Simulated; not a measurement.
# Electron scattering at the Σ3 (111) boundary in fcc Ag, part 2 of 3

How much does the Σ3 (111) boundary in fcc Ag reflect electrons?

unnamed code; plane-wave DFT, PBE, PAW files; relaxation of a bicrystal slab with its lowest layers held; PAW set soft_1 (the session's first sound run).

So far. Step 2 (Relaxing the bicrystal): The largest force component on a free atom ends at 0.0030 eV/Å, under the tolerance of 0.03, after 4 steps.

### 3. Transmission across the boundary

Bulk layers of each grain are laid under and over the relaxed boundary, and a lead is named in the middle of each, away from the free faces. The mesh across the current, 24×24, is finer than the density's, because channels open and close sharply across the zone. Energies from -0.1 to 0.1 eV in steps of 0.05 eV are too few for the program's thermal sum, so it prints no conductance; for a metal the transmission near the Fermi level serves, at a fraction of the cost.

This step: plane-wave DFT, PBE, PAW files; ballistic transport by layer matching (Landauer), zero bias; boundary relaxed in a short slab, bulk layers laid on; PAW set soft_1.

System of this step: Σ3 (111) boundary in fcc Ag. The cell holds 19 atoms: 19 Ag. Its edges and angles: a = 2.889 Å, b = 2.889 Å, c = 50.754 Å, α = 90.0°, β = 90.0°, γ = 120.0°. It derives from Ag. Regions: lower grain, 8 atoms (8 Ag); boundary, 5 atoms (5 Ag); upper grain, 6 atoms (6 Ag). Vacuum lies along c.

Contents of input.yaml:

```yaml
crystal:
  lattice:
    - [2.8893797293, 0.0, 0.0]
    - [-1.4446898646, 2.5022762467, 0.0]
    - [0.0, 0.0, 50.7541289396]
  atoms:
    - { symbol: Ag, position: [-3.3333333333, -6.6666666668, 0.078811322] }
    - { symbol: Ag, position: [-3.0, -6.0000000001, 0.1252936225] }
    - { symbol: Ag, position: [-2.6666666666, -5.3333333334, 0.1717759229] }
    - { symbol: Ag, position: [-2.3333333333, -4.6666666667, 0.2182582233] }
    - { symbol: Ag, position: [-2.0, -4.0000000001, 0.2647405238] }
    - { symbol: Ag, position: [-1.6666666667, -3.3333333334, 0.3112228242] }
    - { symbol: Ag, position: [-1.3333333333, -2.6666666667, 0.3577051247] }
    - { symbol: Ag, position: [-1.0, -2.0, 0.4041874251] }
    - { symbol: Ag, position: [0.3333333333, 0.6666666667, 0.4506697256] }
    - { symbol: Ag, position: [0.6666666667, 0.3333333333, 0.4985623691] }
    - { symbol: Ag, position: [0.0, 0.0, 0.5463525936] }
    - { symbol: Ag, position: [0.6666666667, 0.3333333333, 0.5945542301] }
    - { symbol: Ag, position: [0.3333333333, 0.6666666667, 0.6422948753] }
    - { symbol: Ag, position: [-1.0, -2.0, 0.6887771758] }
    - { symbol: Ag, position: [-1.3333333333, -2.6666666667, 0.7352594762] }
    - { symbol: Ag, position: [-1.6666666667, -3.3333333334, 0.7817417767] }
    - { symbol: Ag, position: [-2.0, -4.0000000001, 0.8282240771] }
    - { symbol: Ag, position: [-2.3333333333, -4.6666666667, 0.8747063775] }
    - { symbol: Ag, position: [-2.6666666666, -5.3333333334, 0.921188678] }
kpoints:
  mp_grid: { grid: [10, 10, 1] }
hamiltonian:
  xc: pbe
  pseudopotentials: { kind: paw, paw: { folder: soft_1 } }
scf:
  occupations: { method: fermi_dirac, width: 0.1 }
output:
  transmission:
    leads: [[5, 6], [14, 15]]
    kmesh: [24, 24]
    e_range: [-0.1, 0.1]
    de: 0.05
  write_potential: true
  write_density: true
  volumetric_format: npy
  elf: true
```

Run with:

```
$ dft run input.yaml --threads 4 --pin off --max-ram 15360MiB --backend cpu --events-out ev --progress --plain --runs-dir out
```

Numbers of over 12 decimals in the logs are rounded to 6 here.

Log:

```text
[...]
Crystal: 19 atoms, lattice volume = 366.954 Å³
Basis set: ecut = 420 eV, 7153 PW (Γ)
Bands: 217, of which v1, the nominal top of the filled ones, is band 181 counted from 1 (180 counted from 0)
Symmetry: 6 space group operations
[...]
k-points: 14 of 100 (time reversal used)
[...]
SCF iter   1: F=—  HF=-144225.264020 eV  |F-HF|=—  |Δ(HF+E_count)|=         —  Δρ=6.49e-2  dr2=1.77e1  ethr=3.10e-3  ⟨swp⟩=5.0  Hψ=9196  notcnv=0  defer=206
[...]
SCF iter  10: F=-144220.799506 eV  HF=-144220.799506 eV  |F-HF|=6.08e-9  |Δ(HF+E_count)|=   8.79e-9  Δρ=1.98e-6  dr2=1.52e-8  ethr=2.77e-11  ⟨swp⟩=2.1  Hψ=5751  notcnv=0
SCF 1 converged in 10 iterations: F = -144220.799506 eV  dr2 = 1.52e-8
[...]
transmission: 228 of 2196 steps passed
transmission: 444 of 2196 steps passed
[...]
transmission: 2196 of 2196 steps passed
WARN: The output density's exchange-correlation potential varies sharply where the density is thin. Do not read a vacuum level from v_tot or v_xc, or from such a field of the output density. On a cell that repeats whose density bears no net charge and no dipole along the vacuum's axis use v_es (v_loc + v_h of the components); under efield.dipole_correction with no amplitude use v_es + v_field, which holds any externa [...]
SCF converged after 10 iterations
Free energy (F): -144220.799506 eV
[...]
Internal energy: -144220.598207 eV  (E = F + TS)
E sigma→0 (E₀):  -144220.698856 eV
Entropy (-TS):   -0.201299 eV (-10.595 meV/atom)
Fermi energy:    14.701402 eV
[...]
--- Band table (eV; the first three rows and the last of 14) ---
  k-point 0: bands = [... 177 lower, 11.6460, 11.6911, 11.6911, 11.7454, 11.7454, 11.7585, 11.7585, 11.8797, ... 32 higher]
  k-point 1: bands = [... 177 lower, 11.6570, 11.7016, 11.7033, 11.7581, 11.7717, 11.9648, 12.2903, 12.6897, ... 32 higher]
  k-point 2: bands = [... 177 lower, 11.7487, 11.7872, 11.8020, 12.0579, 12.4069, 12.8056, 13.2420, 13.7256, ... 32 higher]
  k-point 13: bands = [... 177 lower, 17.1068, 17.3575, 17.6579, 17.9618, 18.3003, 18.5705, 18.7611, 18.8233, ... 32 higher]
--- Transmission ---
  basis      : 61 plane waves across, 36 finite elements along
  points     : 61, standing for a mesh of 24 x 24
  energies   : 5 from -0.100000 to 0.100000 eV about the Fermi level, 0.050000 eV apart; the leads are filled to 0.000000 eV, and channels, transmission and decay are at 0.000000 eV
  crystal 0  : Ag1, at the sites [5, 6], period 2.3592 Å, over 21.23 Å; its Hamiltonian steps by up to 17.8 meV
    offset         : up to 0.0000 Å between an atom of the period and one for which it stands
    channels       : 7.968750e-1 a spin
    conductance    : none, the energies end too early or step too widely for 300 K: set another output.transmission.e_range or a lower de, or, where they end at an eighth of basis.ecutwfc, a higher one
    slowest decay  : 0.0795 /Å at (0.0417, 0.0000)
[...]
channels       : 7.968750e-1 a spin
[...]
slowest decay  : 0.0798 /Å at (0.0417, 0.0000)
  junction   : crystal 0 to crystal 1, 13.92 to 37.80 Å
    transmission   : 7.829490e-1 a spin
[...]
```

It took 97 s on 4 threads of Arm Neoverse V1, shared host; peak memory 2.3 GiB.

In the SCF lines HF is the Harris–Foulkes energy and dr2 the Hartree energy of the density residual, in eV; the loop may stop once dr2 is under the threshold and the program's other checks hold. Hψ counts applications of the Hamiltonian.

Numbers from this step:

| Quantity | Value |
| --- | --- |
| free energy | -144220.7995 eV |
| energy at zero smearing | -144220.6989 eV |
| Fermi energy | 14.70 eV |
| cell area | 7.230 Å² |
| transmission per spin nearest the Fermi level | 0.7829 |
| open channels per spin nearest the Fermi level | 0.7969 |
| open channels per spin, upper lead | 0.7969 |
| step of the lead's potential | 17.8 meV |
| step of the upper lead's potential | 37.5 meV |

Per spin. Table of transmission, zone mean by energy, zero at the Fermi level:

| energy (eV) | transmission, zone mean |
| --- | --- |
| -0.1000 | 0.778 |
| -0.0500 | 0.781 |
| 0.0000 | 0.783 |
| 0.0500 | 0.779 |
| 0.1000 | 0.778 |

Per spin. The open channels, zone mean, lead = upper lead stays at 0.797 for energy from -0.1 to 0.1 eV.

Transmission over k1 and k2. At 0.0000 eV from the Fermi level.

Ten even steps from '0' (0.00) to '9' (1.00):
```
699999999999960000000000
999999999999999000000000
999999999999999900000000
999999999999999990000000
999999999999999999000000
999999999999999999900000
999999999999999999990000
999999999999999999999000
999999999999999999999900
999999999998999999999990
699999999980089999999996
599999999990009999999999
669999999998008999999999
909999999999989999999999
900999999999999999999999
900099999999999999999999
900009999999999999999999
900000999999999999999999
900000099999999999999999
900000009999999999999999
900000000999999999999999
900000000099999999999999
600000000006999999999999
569999999996569999999996
```
Columns: k1 (b1) from -0.5 to 0.458; rows upwards: k2 (b2) from -0.5 to 0.458.

Open channels over k1 and k2. At 0.0000 eV from the Fermi level.

Ten even steps from '_' (0.00) to '@' (1.00):
```
@@@@@@@@@@@@@@@@@@@@@@@@@@@@____________________
@@@@@@@@@@@@@@@@@@@@@@@@@@@@@@__________________
@@@@@@@@@@@@@@@@@@@@@@@@@@@@@@@@________________
@@@@@@@@@@@@@@@@@@@@@@@@@@@@@@@@@@______________
@@@@@@@@@@@@@@@@@@@@@@@@@@@@@@@@@@@@____________
@@@@@@@@@@@@@@@@@@@@@@@@@@@@@@@@@@@@@@__________
@@@@@@@@@@@@@@@@@@@@@@@@@@@@@@@@@@@@@@@@________
@@@@@@@@@@@@@@@@@@@@@@@@@@@@@@@@@@@@@@@@@@______
@@@@@@@@@@@@@@@@@@@@@@@@@@@@@@@@@@@@@@@@@@@@____
@@@@@@@@@@@@@@@@@@@@@@@@@@@@@@@@@@@@@@@@@@@@@@__
@@@@@@@@@@@@@@@@@@@@@@____@@@@@@@@@@@@@@@@@@@@@@
@@@@@@@@@@@@@@@@@@@@@@______@@@@@@@@@@@@@@@@@@@@
@@@@@@@@@@@@@@@@@@@@@@@@____@@@@@@@@@@@@@@@@@@@@
@@__@@@@@@@@@@@@@@@@@@@@@@@@@@@@@@@@@@@@@@@@@@@@
@@____@@@@@@@@@@@@@@@@@@@@@@@@@@@@@@@@@@@@@@@@@@
@@______@@@@@@@@@@@@@@@@@@@@@@@@@@@@@@@@@@@@@@@@
@@________@@@@@@@@@@@@@@@@@@@@@@@@@@@@@@@@@@@@@@
@@__________@@@@@@@@@@@@@@@@@@@@@@@@@@@@@@@@@@@@
@@____________@@@@@@@@@@@@@@@@@@@@@@@@@@@@@@@@@@
@@______________@@@@@@@@@@@@@@@@@@@@@@@@@@@@@@@@
@@________________@@@@@@@@@@@@@@@@@@@@@@@@@@@@@@
@@__________________@@@@@@@@@@@@@@@@@@@@@@@@@@@@
@@____________________@@@@@@@@@@@@@@@@@@@@@@@@@@
@@@@@@@@@@@@@@@@@@@@@@@@@@@@@@@@@@@@@@@@@@@@@@@@
```
Columns: k1 (b1) from -0.5 to 0.458; rows upwards: k2 (b2) from -0.5 to 0.458.

Valence density in the ca plane at fractional y = 0.333, with atoms of Ag within 0.2 Å of it. It is the smooth field of the valence electrons, not physical close to the nuclei.

Ten steps, logarithmic in the rise over the least value, from '0' (0 e/Å³) to '9' (20 e/Å³), each cell a mean:
```
22111256532112211111221124664211221100000000
11111479862111110011111137987311111000000000
11112489963111110001111147997411111000000000
11111478852111111011111136886311111000000000
22211245531112221112221124554211222100000000
33311122211123321123332111221112333100000000
44321111111124432123432111111112343200000000
33211122211123321113332112222112333100000000
```
Columns run along c (16.0 Å, from fractional 0.68 to 1.00 of the cell), rows up along a (2.9 Å). Atoms in or near the plane, at fractional coordinates: Ag at (0.74, 0.67), Ag at (0.87, 0.67).

ELF in the ca plane at fractional y = 0.333, with atoms of Ag within 0.2 Å of it. It is the smooth field of the valence electrons, not physical close to the nuclei.

Ten even steps from '0' (0.00) to '9' (0.80), each cell a mean:
```
22222245532222222222222224554222222211100000
22222468752222222222222235775322222211000000
22222479853222222222222236996322222221100000
22222367652222222222222235775322222211000000
22222245432222222222222223443222222211100000
33322222222223332223332222222122333221100000
44322222222234432223442222222222443221100000
33322222222223322223332222222122333221100000
```
Columns run along c (16.0 Å, from fractional 0.68 to 1.00 of the cell), rows up along a (2.9 Å). Atoms in or near the plane, at fractional coordinates: Ag at (0.74, 0.67), Ag at (0.87, 0.67).

Electrostatic potential energy in the ca plane at fractional y = 0.333, with atoms of Ag within 0.2 Å of it. With pseudopotentials it is smooth inside the atoms' cores, unlike the true potential.

Ten even steps from '0' (-13 eV) to '9' (19 eV), each cell a mean:
```
77888610047887789988778872002788778899999999
88998303106898899999889840220489889999999999
99997206305899999999999830550389999999999999
88898301016898899998889850110589888999999999
76788721158887678987678873114788767899999999
43588876788863358874347888778887435799999999
21478988899862247873137898888987313799999999
43588876688874368885357887667887435899999999
```
Columns run along c (16.0 Å, from fractional 0.68 to 1.00 of the cell; values clipped at the 3rd and 97th percentile), rows up along a (2.9 Å). Atoms in or near the plane, at fractional coordinates: Ag at (0.74, 0.67), Ag at (0.87, 0.67).

Over the solved energies the transmission per spin lies between 0.778 and 0.783, out of 0.797 channels of the lead on average (up to 0.797). The log calls the step of a lead's potential too much.

### 4. Specific resistance

This step: plane-wave DFT, PBE, PAW files; ballistic transport by layer matching (Landauer), zero bias; specific resistance of the boundary; PAW set soft_1.

This step gave:

```
area resistance                      : 0.02547 fΩ m²
T over the leads' mean channel count : 0.9787
```

Averaged over the energies near the Fermi level, 97.9 % of the channels pass, which makes 0.0255 fΩ m².

By hand, with T and the leads' channels N averaged over the energies near the Fermi level: RA = A (h/2e²)(1/T − ½[1/N₁ + 1/N₂]) = 7.230×10⁻²⁰ m² × 12 906 Ω × (1/0.7799 − ½[1/0.7969 + 1/0.7969]) = 0.0255 fΩ m².

(Part 2 of 3 ends here.)

[Logs are printed without paths, hosts, clocks, repeated set-up lines and the standing remarks that a program may print on its own settings, such as how far it seeks lower states.]

[Hosts, paths, dates, database ids (printed as entryN), source tags and the programs' standing remarks are cut or masked in the printed files.]
